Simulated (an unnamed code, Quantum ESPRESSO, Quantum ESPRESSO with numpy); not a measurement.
# KCuBr2 (invented, CuAu-ordered zincblende type): band edges in two programs, part 3 of 4

Wanted: the same band-edge quantities of KCuBr2 (invented, CuAu-ordered zincblende type) from two programs at one cell.

Quantum ESPRESSO 7.5 and the unnamed code; DFT PBEsol, scalar-relativistic, plane waves, GBRV ultrasoft pseudopotentials (the session's first sound run).

So far, gap on the ground-state mesh (eV): step 2 (ground state, Quantum ESPRESSO) 1.26.

### Step 4. Effective masses, Quantum ESPRESSO

The curvature is taken from levels at small steps around each extremum, in 13 directions and at two step lengths.

Contents of bands.in:

```
 &control
  verbosity = 'high'
    calculation='bands',
    prefix='x',
    outdir='./tmp',
    pseudo_dir='./pseudo',
 /
 &system
  nbnd = 31
    ibrav=0,
    nat=4,
    ntyp=3,
    ecutwfc=45.0,
    ecutrho=270.0,
    occupations='fixed',
 /
 &electrons
  diago_full_acc = .true.
  diago_thr_init = 1.0d-9
    conv_thr=1.0d-12,
    mixing_beta=0.7,
    electron_maxstep=100,
 /
ATOMIC_SPECIES
 K      39.0983  K.upf
 Cu     63.5460  Cu.upf
 Br     79.9040  Br.upf
CELL_PARAMETERS angstrom
     4.331006097    0.000000000    0.000000000
     0.000000000    4.331006097    0.000000000
     0.000000000    0.000000000    6.757714634
ATOMIC_POSITIONS crystal
 K      0.000000000   0.000000000   0.000000000
 Cu     0.500000000   0.500000000   0.500000000
 Br     0.000000000   0.500000000   0.326277765
 Br     0.500000000   0.000000000   0.673722235
K_POINTS crystal
 159
   0.000000000  0.000000000  0.000000000 1
   0.005514408  0.000000000  0.000000000 1
   0.000000000  0.005514408  0.000000000 1
   0.000000000  0.000000000  0.008604190 1
   0.003899275  0.003899275  0.000000000 1
   0.003899275 -0.003899275  0.000000000 1
   0.003899275  0.000000000  0.006084081 1
   0.003899275  0.000000000 -0.006084081 1
      [... 151 more points cut here ...]
```

On the command line:

```
> OMP_NUM_THREADS=1 mpirun -n 4 pw.x -nk 4 -in bands.in > bands.out
```

Output:

```text
[banner, memory and clock lines left out]
Program PWSCF v.7.5

     Atomic positions and unit cell read from directory:
     ./tmp/x.save/

     Message from routine setup:
     using ibrav=0 with symmetry is DISCOURAGED, use correct ibrav instead

     G-vector sticks info

     bravais-lattice index     =            0
     lattice parameter (alat)  =       8.1844  a.u.
     unit-cell volume          =     855.4094 (a.u.)^3
     number of atoms/cell      =            4
     number of atomic types    =            3
     number of electrons       =        42.00
     number of Kohn-Sham states=           31
     kinetic-energy cutoff     =      45.0000  Ry
     charge density cutoff     =     270.0000  Ry
     Exchange-correlation= SLA  PW   PSX  PSC
                           (   1   4  10   8   0   0   0)

     celldm(1)=   8.184415  celldm(2)=   0.000000  celldm(3)=   0.000000
     celldm(4)=   0.000000  celldm(5)=   0.000000  celldm(6)=   0.000000

     crystal axes: (cart. coord. in units of alat)
               a(1) = (   1.000000   0.000000   0.000000 )
               a(2) = (   0.000000   1.000000   0.000000 )
               a(3) = (   0.000000   0.000000   1.560311 )

     reciprocal axes: (cart. coord. in units 2 pi/alat)
               b(1) = (  1.000000  0.000000  0.000000 )
               b(2) = (  0.000000  1.000000  0.000000 )
               b(3) = (  0.000000  0.000000  0.640898 )

     PseudoPot. # 1 for K  read from file:
     ./pseudo/K.upf
     Pseudo is Ultrasoft + core correction, Zval =  9.0
     Using radial grid of  841 points,  6 beta functions with:
                l(1) =   0
                l(2) =   0
                l(3) =   1
                l(4) =   1
                l(5) =   2
                l(6) =   2
     Q(r) pseudized with  6 coefficients,  rinner =    1.500   1.500   1.500
                                                       1.500   1.500

     PseudoPot. # 2 for Cu read from file:
     ./pseudo/Cu.upf
     Pseudo is Ultrasoft + core correction, Zval = 19.0
     Using radial grid of  867 points,  6 beta functions with:
                l(1) =   0
                l(2) =   0
                l(3) =   1
                l(4) =   1
                l(5) =   2
                l(6) =   2
     Q(r) pseudized with  8 coefficients,  rinner =    1.150   1.150   1.150
                                                       1.150   1.150

     PseudoPot. # 3 for Br read from file:
     ./pseudo/Br.upf
     Pseudo is Ultrasoft + core correction, Zval =  7.0
     Using radial grid of  879 points,  6 beta functions with:
                l(1) =   0
                l(2) =   0
                l(3) =   1
                l(4) =   1
                l(5) =   2
                l(6) =   2
     Q(r) pseudized with  8 coefficients,  rinner =    1.200   1.200   1.200
                                                       1.200   1.200

     atomic species   valence    mass     pseudopotential
     K                 9.00    39.09830     K ( 1.00)
     Cu               19.00    63.54600     Cu( 1.00)
     Br                7.00    79.90400     Br( 1.00)

      8 Sym. Ops. (no inversion) found

   Cartesian axes

     site n.     atom                  positions (alat units)
         1        K      tau(   1) = (   0.0000000   0.0000000   0.0000000  )
         2        Cu     tau(   2) = (   0.5000000   0.5000000   0.7801553  )
         3        Br     tau(   3) = (   0.0000000   0.5000000   0.5090946  )
         4        Br     tau(   4) = (   0.5000000   0.0000000   1.0512159  )

   Crystallographic axes

     site n.     atom                  positions (cryst. coord.)
         1        K      tau(   1) = (  0.0000000  0.0000000  0.0000000  )
         2        Cu     tau(   2) = (  0.5000000  0.5000000  0.5000000  )
         3        Br     tau(   3) = (  0.0000000  0.5000000  0.3262778  )
         4        Br     tau(   4) = (  0.5000000  0.0000000  0.6737222  )

     number of k points=   159
                       cart. coord. in units 2pi/alat
        k(    1) = (   0.0000000   0.0000000   0.0000000), wk =   0.0125786
        k(    2) = (   0.0055144   0.0000000   0.0000000), wk =   0.0125786
        k(    3) = (   0.0000000   0.0055144   0.0000000), wk =   0.0125786
        k(    4) = (   0.0000000   0.0000000   0.0055144), wk =   0.0125786
        k(    5) = (   0.0038993   0.0038993   0.0000000), wk =   0.0125786
        k(    6) = (   0.0038993  -0.0038993   0.0000000), wk =   0.0125786
        [...]

                       cryst. coord.
        k(    1) = (   0.0000000   0.0000000   0.0000000), wk =   0.0125786
        k(    2) = (   0.0055144   0.0000000   0.0000000), wk =   0.0125786
        k(    3) = (   0.0000000   0.0055144   0.0000000), wk =   0.0125786
        k(    4) = (   0.0000000   0.0000000   0.0086042), wk =   0.0125786
        k(    5) = (   0.0038993   0.0038993   0.0000000), wk =   0.0125786
        k(    6) = (   0.0038993  -0.0038993   0.0000000), wk =   0.0125786
        [...]

     Dense  grid:    64091 G-vectors     FFT dimensions: (  45,  45,  72)

     Smooth grid:    34939 G-vectors     FFT dimensions: (  36,  36,  60)

     The potential is recalculated from file :
     ./tmp/x.save/charge-density

     Starting wfcs are   29 randomized atomic wfcs +    2 random wfcs

     Band Structure Calculation
     Davidson diagonalization with overlap

     Computing kpt #:     1  of    40 on this pool

     Computing kpt #:     2  of    40 on this pool

     Computing kpt #:     3  of    40 on this pool
     c_bands:  2 eigenvalues not converged

     Computing kpt #:     4  of    40 on this pool

     Computing kpt #:     5  of    40 on this pool
     c_bands:  2 eigenvalues not converged

     Computing kpt #:     6  of    40 on this pool

     Computing kpt #:     7  of    40 on this pool
     c_bands:  4 eigenvalues not converged

     Computing kpt #:     8  of    40 on this pool
     c_bands:  3 eigenvalues not converged

     Computing kpt #:     9  of    40 on this pool
     c_bands:  1 eigenvalues not converged

     Computing kpt #:    10  of    40 on this pool
     c_bands:  2 eigenvalues not converged

     Computing kpt #:    11  of    40 on this pool
     c_bands:  4 eigenvalues not converged

     Computing kpt #:    12  of    40 on this pool

     Computing kpt #:    13  of    40 on this pool
     c_bands:  2 eigenvalues not converged

     Computing kpt #:    14  of    40 on this pool
     c_bands:  5 eigenvalues not converged

     Computing kpt #:    15  of    40 on this pool
     c_bands:  2 eigenvalues not converged

     Computing kpt #:    16  of    40 on this pool
     c_bands:  3 eigenvalues not converged

[...]
c_bands:  2 eigenvalues not converged

[...]
c_bands:  1 eigenvalues not converged

[...]
c_bands:  3 eigenvalues not converged

[...]
c_bands:  3 eigenvalues not converged

[...]
c_bands:  1 eigenvalues not converged

[...]
Computing kpt #:    33  of    40 on this pool
     c_bands:  3 eigenvalues not converged

     Computing kpt #:    34  of    40 on this pool
     c_bands:  3 eigenvalues not converged

     Computing kpt #:    35  of    40 on this pool
     c_bands:  3 eigenvalues not converged

     Computing kpt #:    36  of    40 on this pool
     c_bands:  3 eigenvalues not converged

     Computing kpt #:    37  of    40 on this pool
     c_bands:  3 eigenvalues not converged

     Computing kpt #:    38  of    40 on this pool
     c_bands:  3 eigenvalues not converged

     Computing kpt #:    39  of    40 on this pool
     c_bands:  2 eigenvalues not converged

     Computing kpt #:    40  of    40 on this pool
     c_bands:  5 eigenvalues not converged

     ethr =  1.00E-09,  avg # of iterations =119.6

     End of band structure calculation

          k = 0.0000 0.0000 0.0000 (  4411 PWs)   bands (ev):

  -106.4639 -64.0928 -64.0402 -64.0402 -26.2337 -11.3584 -11.1384  -9.8174
    -9.8174  -9.5500  -0.3546   0.0492   0.0492   0.5711   1.2599   1.2599
     2.8111   2.9634   3.7865   3.7865   3.8147   5.0803   7.0028   8.4919
     8.9342  10.5892  11.3132  11.3132  11.5763  11.6346  11.6346

          k = 0.0055 0.0000 0.0000 (  4407 PWs)   bands (ev):

  -106.4639 -64.0928 -64.0402 -64.0402 -26.2337 -11.3583 -11.1384  -9.8174
    -9.8174  -9.5500  -0.3547   0.0491   0.0492   0.5711   1.2597   1.2599
     2.8112   2.9633   3.7849   3.7864   3.8158   5.0811   7.0032   8.4923
     8.9342  10.5890  11.3126  11.3131  11.5735  11.6343  11.6372

          k = 0.0000 0.0055 0.0000 (  4407 PWs)   bands (ev):

  -106.4639 -64.0928 -64.0402 -64.0402 -26.2337 -11.3583 -11.1384  -9.8174
    -9.8174  -9.5500  -0.3547   0.0491   0.0492   0.5711   1.2597   1.2599
     2.8112   2.9633   3.7849   3.7864   3.8158   5.0811   7.0032   8.4923
     8.9342  10.5890  11.3126  11.3131  11.5735  11.6343  11.6372

          k = 0.0000 0.0000 0.0055 (  4411 PWs)   bands (ev):

  -106.4639 -64.0928 -64.0402 -64.0402 -26.2337 -11.3586 -11.1382  -9.8174
    -9.8174  -9.5500  -0.3545   0.0492   0.0492   0.5709   1.2599   1.2599
     2.8111   2.9633   3.7865   3.7865   3.8145   5.0810   7.0030   8.4921
     8.9335  10.5886  11.3120  11.3120  11.5763  11.6359  11.6359

     [... levels at further points cut ...]
          k =-0.4682-0.5318-0.3523 (  4341 PWs)   bands (ev):

  -106.4638 -64.0927 -64.0403 -64.0403 -26.2242 -11.1137 -11.1084  -9.7919
    -9.7774  -9.7578  -1.3932  -0.0676   0.0935   0.7079   0.7234   1.2386
     2.7731   2.7902   2.8028   3.2060   3.3409   8.1526   8.1784   8.2961
     9.5948  10.7437  10.8367  11.4358  11.6345  12.4286  12.9817

     XML data file, pseudopotentials, collected wavefunctions
```

Hardware: 4 MPI ranks of Arm Neoverse V2, shared host.

Numbers from this step:

```
gap                             : 1.214 eV
least direct gap at the extrema : 1.266 eV
```

Principal masses from central differences at 0.008 and 0.03 1/Å; none where several bands meet, where no mass tensor could be fitted or where the gap at the point is too small for a parabola; 0.04 and 0.08 1/Å away from Γ, extrapolated to zero step, since the plane-wave count jumps with k. Band extrema:

| band | point | k1 | k2 | k3 | valleys in the zone | degeneracy | E - E_VBM (eV) | direct gap there (eV) | m1 (m_e) | m2 (m_e) | m3 (m_e) | DOS mass of one valley (m_e) | conductivity mass (m_e) | non-parabolicity (1/eV) |
| --- | --- | --- | --- | --- | --- | --- | --- | --- | --- | --- | --- | --- | --- | --- |
| conduction | Γ | 0 | 0 | 0 | 1 | 1 | 1.214 | 1.266 | 0.305 | 0.305 | 0.344 | 0.318 | 0.317 | - |
| valence | Γ-M 0.16 | 0.0821 | 0.0821 | 0 | 4 | 1 | 0 | 1.533 | 1.69 | 1.78 | 4.2 | 2.33 | 2.16 | - |
| valence | A | -0.5 | -0.5 | -0.5 | 1 | 1 | -0.5222 | 4.826 | 6.17 | 9.18 | 9.18 | 8.04 | 7.9 | - |

Cartesian directions of the cell. Directional masses, by row:

| band | point | branch from the edge | offset from the edge (eV) | m along 100 (m_e) | m along 010 (m_e) | m along 001 (m_e) | m along 110 (m_e) | m along 101 (m_e) | m along 011 (m_e) | m along 111 (m_e) |
| --- | --- | --- | --- | --- | --- | --- | --- | --- | --- | --- |
| conduction | Γ | 1 | 0 | 0.305 | 0.305 | 0.344 | 0.305 | 0.324 | 0.324 | 0.317 |
| valence | Γ-M 0.16 | 1 | 0 | 1.73 | 1.73 | 4.2 | 1.69 | 2.45 | 2.45 | 2.11 |
| valence | A | 1 | 0 | 9.25 | 9.25 | 6.24 | 9.23 | 7.35 | 7.35 | 7.87 |

The refined gap is 1.214 eV, 41 meV under the value on the ground-state mesh, which misses an extremum.

### Step 5. Transport from the interpolated bands, Quantum ESPRESSO

The bands are interpolated by star functions and summed on a fine mesh. With rigid bands and one relaxation time τ, the Seebeck coefficient is free of τ and the conductivities scale with it.

This step: DFT PBEsol, scalar-relativistic, plane waves, GBRV ultrasoft pseudopotentials (Quantum ESPRESSO with numpy post-processing).

Numbers from this step:

```
hole density-of-states mass at 300 K     : 8.95 m_e, all valleys
electron density-of-states mass at 300 K : 0.323 m_e, all valleys; rough where light
gap used                                 : 1.214 eV
```

Mean of the diagonal. The Seebeck coefficient by n-type doping:

| n-type doping (cm^-3) | 300 K (μV/K) | 600 K (μV/K) | 900 K (μV/K) |
| --- | --- | --- | --- |
| 1.0e17 | -546 | -638 | -595 |
| 1.0e18 | -349 | -440 | -493 |
| 3.0e18 | -258 | -347 | -402 |
| 1.0e19 | -165 | -248 | -300 |
| 3.0e19 | -95.9 | -164 | -212 |
| 1.0e20 | -47.7 | -91.5 | -128 |
| 3.0e20 | -24.8 | -49.1 | -72.6 |
| 1.0e21 | -12.4 | -24.8 | - |

Mean of the diagonal. The Seebeck coefficient by p-type doping:

| p-type doping (cm^-3) | 300 K (μV/K) | 600 K (μV/K) | 900 K (μV/K) |
| --- | --- | --- | --- |
| 1.0e17 | 932 | 998 | -508 |
| 1.0e18 | 733 | 826 | 267 |
| 3.0e18 | 638 | 731 | 583 |
| 1.0e19 | 535 | 627 | 643 |
| 3.0e19 | 441 | 533 | 568 |
| 1.0e20 | 338 | 430 | 467 |
| 3.0e20 | 247 | 336 | 373 |
| 1.0e21 | 156 | 236 | 270 |

The hot, lightly doped rows show conduction by both carriers. Its onset is set by the gap, which a semilocal level does not get right.

Settings: bands on 14×14×10 points, 1385 star functions (5 a point), sums on 81×81×55; no shift of the gap.

### Step 6. Deformation potentials, Quantum ESPRESSO

Levels of different cells share no zero. Differences between bands need none; single edges are taken against the potential at the nuclei and a deep semicore band.

Numbers from this step:

```yaml
modulus_for_uniform_scaling_voigt: 25 GPa
conduction_volume_potential: -3.146 eV, from the deepest semicore band
valence_volume_potential: -1.574 eV, from the deepest semicore band
longitudinal_constants: 34.8, 34.8, 35.5 GPa, along x, y and z of the run's Cartesian frame, ions relaxed
effective_acoustic_potentials: 3.45, 1.74 eV, electrons and holes, as the scattering model takes them: the volume part, with a shear part where a uniaxial potential or b and d were obtained; below cubic symmetry the r.m.s. over the strain directions that were run, each counted once
bulk_modulus: 23.9 GPa
volume_deformation_potential_of_the_gap: -1.572 eV, dE_gap/dlnV
pressure_coefficient_of_the_gap: 57.7 meV/GPa
```

Central differences at +-0.01; hydro per unit volume strain; mean over a degenerate set; potential at the nuclei: smooth potential under a Gaussian of 0.2 Å, mean over atoms; neither reference gives absolute potentials. Deformation, by row:

| strain | band | point | kx (Å⁻¹) | ky (Å⁻¹) | kz (Å⁻¹) | dE/d(strain), from the electrostatic potential at the nuclei (eV) | the same from the deepest semicore band (eV) | lowest branch less the mean (eV) | highest branch less the mean (eV) |
| --- | --- | --- | --- | --- | --- | --- | --- | --- | --- |
| hydro | conduction | Γ | 0 | 0 | 0 | -1.581 | -3.146 | - | - |
| hydro | valence | Γ-M 0.16 | -0.119 | -0.119 | 0 | -0.01 | -1.574 | - | - |
| xx | conduction | Γ | 0 | 0 | 0 | -1.684 | -2.599 | - | - |
| xx | valence | Γ-M 0.16 | -0.119 | -0.119 | 0 | -0.252 | -1.166 | - | - |
| zz | conduction | Γ | 0 | 0 | 0 | -1.293 | -4.121 | - | - |
| zz | valence | Γ-M 0.16 | -0.119 | -0.119 | 0 | 0.66 | -2.169 | - | - |

One per cent more volume, by uniform scaling, moves the gap of 1.21 eV by -16 meV.

(Continued in part 4 of 4.)

[Launcher and loader lines and one remark on files are left out of these logs.]

[Logs are printed without paths, hosts, clocks, repeated set-up lines and the standing remarks that a program may print on its own settings, such as how far it seeks lower states.]

[Hosts, paths, dates, database ids (printed as entryN), source tags and the programs' standing remarks are cut or masked in the printed files.]
